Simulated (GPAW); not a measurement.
# 2H-TiI2 monolayer: work function by functional and basis, part 2 of 3

Wanted: work functions and dipole of 2H-TiI2 monolayer, with the cost of each level. Where a layer proves gapped, the work function hangs on where the smearing puts the Fermi level, and the band edges take its place.

GPAW 26.7.0; GPAW, PAW setups; layer in a repeated cell with vacuum, relaxation of atoms and in-plane cell (the session's first sound run).

So far, upper work function (eV): step 3 (the slab's potential) 3.38.

## (4) OptPBE vdW: xc = "optPBE-vdW"

The same geometry under optPBE-vdW, to see how far the functional moves the levels against the vacuum (the van der Waals functionals take revPBE setups).

run.py

```python
import json
import numpy as np
from ase import Atoms
from gpaw import GPAW, PW

slab = Atoms(
    ['I', 'Ti', 'I'],
    positions=[
        [-0.00000, 2.17401, 7.00000],
        [0.00000, -0.00000, 8.81434],
        [-0.00000, 2.17401, 10.62868]],
    cell=[[3.76548, 0.0, 0.0], [-1.88274, 3.261, 0.0], [0.0, 0.0, 17.6287]],
    pbc=[True, True, False])

slab.calc = GPAW(mode=PW(400), xc='optPBE-vdW', kpts={'size': (9, 9, 1), 'gamma': True},
                 occupations={'name': 'fermi-dirac', 'width': 0.05}, nbands='160%',
                 convergence={'density': 1e-05}, maxiter=200,
                 poissonsolver={'dipolelayer': 'xy'},
                 symmetry={'tolerance': 1e-3}, txt='slab.txt')
result = {}
energy = slab.get_potential_energy()
fermi = slab.calc.get_fermi_level()
v = slab.calc.get_electrostatic_potential().mean((0, 1)) - fermi
n = slab.calc.get_pseudo_density().mean((0, 1))
L = slab.cell[2, 2]
z = np.arange(len(v)) * L / len(v)
low, high = slab.positions[:, 2].min(), slab.positions[:, 2].max()
below, above = np.interp([low - 4.8, high + 4.8], z, v)
slopes = [np.interp(x, z, np.gradient(v, z)) for x in (low - 4.8, high + 4.8)]
eps = np.array([[slab.calc.get_eigenvalues(k, s) for k in range(len(slab.calc.get_ibz_k_points()))]
                for s in range(slab.calc.get_number_of_spins())]) - fermi
top, bottom = eps[eps < 0].max(), eps[eps > 0].min()
dipole = slab.get_dipole_moment()[2]
print(f'energy {energy:.4f} eV, Fermi level {fermi:.4f} eV, dipole {dipole:.5f} e A')
print(f'potential 4.8 A off the faces, from the Fermi level: lower {below:.4f} eV, upper {above:.4f} eV')
print(f'slope of the potential there: lower {slopes[0]:.5f}, upper {slopes[1]:.5f} eV/A')
print(f'nearest levels on the mesh: {top:.4f} and {bottom:.4f} eV')
print('magnetic moment', round(slab.get_magnetic_moment(), 3))
result.update(energy=energy, fermi=fermi, dipole=dipole, below=below, above=above, slopes=slopes, edges=[top, bottom],
              z=z.tolist(), v=v.tolist(), n=n.tolist(), positions=slab.positions.tolist(),
              forces=slab.get_forces(apply_constraint=False).tolist(), moments=slab.get_magnetic_moments().tolist())
json.dump(result, open('result.json', 'w'))
```

The run is started by

```bash
$ OMP_NUM_THREADS=1 OPENBLAS_NUM_THREADS=1 python run.py
```

It took 31 s on 1 thread of AMD EPYC 9R14 (Zen 4), shared host; peak memory 0.33 GiB.

This step gave:

```
levels nearest the Fermi level on the mesh : -0.2803, 0.3658 eV from the Fermi level
upper work function                        : 3.656 eV
lower work function                        : 3.652 eV
upper ionisation energy                    : 3.936 eV
```

Table of electrostatic potential energy of an electron (without an applied field's), less the Fermi level, planar mean by z:

```
z (Å)  electrostatic potential energy of an electron (without an applied field's), less the Fermi level, planar mean (eV)
  0.0                                                                                                                3.65
  0.5                                                                                                                3.65
  1.0                                                                                                                3.65
  1.5                                                                                                                3.65
  2.0                                                                                                                3.65
  2.5                                                                                                                3.65
  3.0                                                                                                                3.65
  3.5                                                                                                                3.65
  4.0                                                                                                                3.64
  4.5                                                                                                                3.60
  5.0                                                                                                                3.44
  5.5                                                                                                                2.81
  6.0                                                                                                               0.224
  6.5                                                                                                               -8.90
  7.0                                                                                                               -19.8
  7.5                                                                                                               -9.91
  8.0                                                                                                               -3.87
  8.5                                                                                                               -8.93
  9.0                                                                                                               -10.7
  9.5                                                                                                               -4.33
 10.0                                                                                                               -7.11
 10.5                                                                                                               -19.0
 11.0                                                                                                               -12.7
 11.5                                                                                                               -1.25
 12.0                                                                                                                2.45
 12.5                                                                                                                3.36
 13.0                                                                                                                3.58
 13.5                                                                                                                3.64
 14.0                                                                                                                3.65
 14.5                                                                                                                3.65
 15.0                                                                                                                3.66
 15.5                                                                                                                3.66
 16.0                                                                                                                3.66
 16.5                                                                                                                3.66
 17.0                                                                                                                3.66
 17.5                                                                                                                3.65
```

Table of pseudo valence density, planar mean by z:

```
z (Å)  pseudo valence density, planar mean (e/Å³)
 0.00                                           0
 0.42                                           0
 0.84                                           0
 1.47                                      1.5e-6
 1.89                                      2.9e-6
 2.31                                      7.1e-6
 2.73                                      2.0e-5
 3.36                                      1.0e-4
 3.78                                      3.1e-4
 4.20                                      9.4e-4
 4.62                                     0.00296
 5.25                                      0.0179
 5.67                                      0.0590
 6.09                                       0.173
 6.51                                       0.311
 7.14                                       0.194
 7.56                                       0.355
 7.97                                       0.274
 8.39                                       0.519
 9.02                                       0.845
 9.44                                       0.323
 9.86                                       0.310
10.28                                       0.315
10.91                                       0.256
11.33                                       0.260
11.75                                       0.104
12.17                                      0.0326
12.80                                     0.00535
13.22                                     0.00166
13.64                                      5.4e-4
14.06                                      1.8e-4
14.69                                      3.2e-5
15.11                                      1.0e-5
15.53                                      3.2e-6
15.95                                           0
16.58                                           0
17.00                                           0
17.42                                           0
```

Force by atom:

```
atom  x (eV/Å)  y (eV/Å)  z (eV/Å)   size
  I1     0.000     0.000    -0.208  0.208
 Ti2     0.000     0.000     0.000  0.000
  I3     0.000     0.000     0.208  0.208
```

The highest filled level lies 0.280 eV under the Fermi level, so the ionisation energy from the upper face is 3.656 + 0.280 = 3.936 eV, against 3.675 eV in the base run.

## (5) Self-consistent run: xc = "revPBE"

The same geometry under revPBE, to see how far the functional moves the levels against the vacuum.

run.py: that of step 4 with these lines changed.

```diff
@@ -14,3 +14,3 @@
 
-slab.calc = GPAW(mode=PW(400), xc='optPBE-vdW', kpts={'size': (9, 9, 1), 'gamma': True},
+slab.calc = GPAW(mode=PW(400), xc='revPBE', kpts={'size': (9, 9, 1), 'gamma': True},
                  occupations={'name': 'fermi-dirac', 'width': 0.05}, nbands='160%',
```

It took 21 s on 1 thread; peak memory 0.19 GiB.

This step gave:

```
levels nearest the Fermi level on the mesh : -0.2911, 0.3815 eV from the Fermi level
upper work function                        : 3.283 eV
lower work function                        : 3.279 eV
upper ionisation energy                    : 3.574 eV
```

The electrostatic potential energy of an electron (without an applied field's), less the Fermi level, planar mean by z:

z (Å), electrostatic potential energy of an electron (without an applied field's), less the Fermi level, planar mean (eV) and a bar from the least value:
```
      0.0        3.3 ##############################
      0.5        3.3 ##############################
      1.0        3.3 ##############################
      1.5        3.3 ##############################
      2.0        3.3 ##############################
      2.5        3.3 ##############################
      3.0        3.3 ##############################
      3.5        3.3 ##############################
      4.0        3.3 ##############################
      4.5        3.2 ##############################
      5.0        3.1 ##############################
      5.5        2.5 #############################
      6.0        0.0 ##########################
      6.5       -9.1 ##############
      7.0      -20.0 
      7.5      -10.0 #############
      8.0       -4.0 #####################
      8.5       -9.1 ##############
      9.0      -10.8 ############
      9.5       -4.5 ####################
     10.0       -7.2 ################
     10.5      -19.1 #
     11.0      -12.8 #########
     11.5       -1.5 ########################
     12.0        2.2 #############################
     12.5        3.0 ##############################
     13.0        3.2 ##############################
     13.5        3.3 ##############################
     14.0        3.3 ##############################
     14.5        3.3 ##############################
     15.0        3.3 ##############################
     15.5        3.3 ##############################
     16.0        3.3 ##############################
     16.5        3.3 ##############################
     17.0        3.3 ##############################
     17.5        3.3 ##############################
```

The highest filled level lies 0.291 eV under the Fermi level, so the ionisation energy from the upper face is 3.283 + 0.291 = 3.574 eV, against 3.675 eV in the base run.

## (6) Self-consistent run: xc = "RPBE"

The same geometry under RPBE, to see how far the functional moves the levels against the vacuum.

run.py: that of step 5 with these lines changed.

```diff
@@ -14,3 +14,3 @@
 
-slab.calc = GPAW(mode=PW(400), xc='revPBE', kpts={'size': (9, 9, 1), 'gamma': True},
+slab.calc = GPAW(mode=PW(400), xc='RPBE', kpts={'size': (9, 9, 1), 'gamma': True},
                  occupations={'name': 'fermi-dirac', 'width': 0.05}, nbands='160%',
```

The job ended after 18 s (1 thread; peak memory 0.19 GiB).

This step gave:

* levels nearest the Fermi level on the mesh: -0.2898, 0.3812 eV from the Fermi level
* upper work function: 3.285 eV
* lower work function: 3.281 eV
* upper ionisation energy: 3.575 eV

The highest filled level lies 0.290 eV under the Fermi level, so the ionisation energy from the upper face is 3.285 + 0.290 = 3.575 eV, against 3.675 eV in the base run.

## (7) Self-consistent run: xc = "LDA"

The same geometry under LDA, to see how far the functional moves the levels against the vacuum.

run.py: that of step 6 with these lines changed.

```diff
@@ -14,3 +14,3 @@
 
-slab.calc = GPAW(mode=PW(400), xc='RPBE', kpts={'size': (9, 9, 1), 'gamma': True},
+slab.calc = GPAW(mode=PW(400), xc='LDA', kpts={'size': (9, 9, 1), 'gamma': True},
                  occupations={'name': 'fermi-dirac', 'width': 0.05}, nbands='160%',
```

Elapsed: 16 s, on 1 thread; peak memory 0.18 GiB.

Numbers from this step:

| Item | Value |
| --- | --- |
| dipole along the normal | -1.02e-4 e·Å |
| levels nearest the Fermi level on the mesh | -0.2877, 0.4057 eV from the Fermi level |
| upper work function | 3.642 eV |
| lower work function | 3.638 eV |
| upper ionisation energy | 3.930 eV |

Table of electrostatic potential energy of an electron (without an applied field's), less the Fermi level, planar mean by z:

```
z (Å)  electrostatic potential energy of an electron (without an applied field's), less the Fermi level, planar mean (eV)
    0                                                                                                                3.64
    1                                                                                                                3.64
    2                                                                                                                3.64
    3                                                                                                                3.64
    4                                                                                                                3.63
    5                                                                                                                3.46
    6                                                                                                               0.339
    7                                                                                                               -19.6
    8                                                                                                               -3.59
    9                                                                                                               -10.4
   10                                                                                                               -6.85
   11                                                                                                               -12.5
   12                                                                                                                2.52
   13                                                                                                                3.58
   14                                                                                                                3.64
   15                                                                                                                3.64
   16                                                                                                                3.64
   17                                                                                                                3.64
```

The highest filled level lies 0.288 eV under the Fermi level, so the ionisation energy from the upper face is 3.642 + 0.288 = 3.930 eV, against 3.675 eV in the base run.

## (8) Self-consistent run: xc = "vdW-DF2"

The same geometry under vdW-DF2, to see how far the functional moves the levels against the vacuum (the van der Waals functionals take revPBE setups).

run.py: that of step 7 with these lines changed.

```diff
@@ -14,3 +14,3 @@
 
-slab.calc = GPAW(mode=PW(400), xc='LDA', kpts={'size': (9, 9, 1), 'gamma': True},
+slab.calc = GPAW(mode=PW(400), xc='vdW-DF2', kpts={'size': (9, 9, 1), 'gamma': True},
                  occupations={'name': 'fermi-dirac', 'width': 0.05}, nbands='160%',
```

Elapsed: 27 s, on 1 thread; peak memory 0.33 GiB.

Numbers from this step:

```yaml
dipole_along_the_normal: -1.03e-4 e·Å
levels_nearest_the_fermi_level_on_the_mesh: -0.2686, 0.3444 eV from the Fermi level
upper_work_function: 3.843 eV
lower_work_function: 3.839 eV
upper_ionisation_energy: 4.112 eV
```

The highest filled level lies 0.269 eV under the Fermi level, so the ionisation energy from the upper face is 3.843 + 0.269 = 4.112 eV, against 3.675 eV in the base run.

## (9) Real-space grid: mode = "fd"

A real-space grid is a second complete basis, so it checks the plane-wave result.

run.py: that of step 8 with these lines changed.

```diff
@@ -3,3 +3,3 @@
 from ase import Atoms
-from gpaw import GPAW, PW
+from gpaw import GPAW
 
@@ -14,3 +14,3 @@
 
-slab.calc = GPAW(mode=PW(400), xc='vdW-DF2', kpts={'size': (9, 9, 1), 'gamma': True},
+slab.calc = GPAW(mode='fd', h=0.18, xc='PBE', kpts={'size': (9, 9, 1), 'gamma': True},
                  occupations={'name': 'fermi-dirac', 'width': 0.05}, nbands='160%',
```

The job ended after 56 s (1 thread; peak memory 0.46 GiB).

Numbers from this step:

```
dipole along the normal                    : -2.57e-4 e·Å
levels nearest the Fermi level on the mesh : -0.2889, 0.3853 eV from the Fermi level
upper work function                        : 3.388 eV
lower work function                        : 3.385 eV
upper ionisation energy                    : 3.677 eV
```

The highest filled level lies 0.289 eV under the Fermi level, so the ionisation energy from the upper face is 3.388 + 0.289 = 3.677 eV, against 3.675 eV in the base run.

(Continued in part 3 of 3.)

[Logs are printed without paths, hosts, clocks, repeated set-up lines and the standing remarks that a program may print on its own settings, such as how far it seeks lower states.]

[Hosts, paths, dates, database ids (printed as entryN), source tags and the programs' standing remarks are cut or masked in the printed files.]
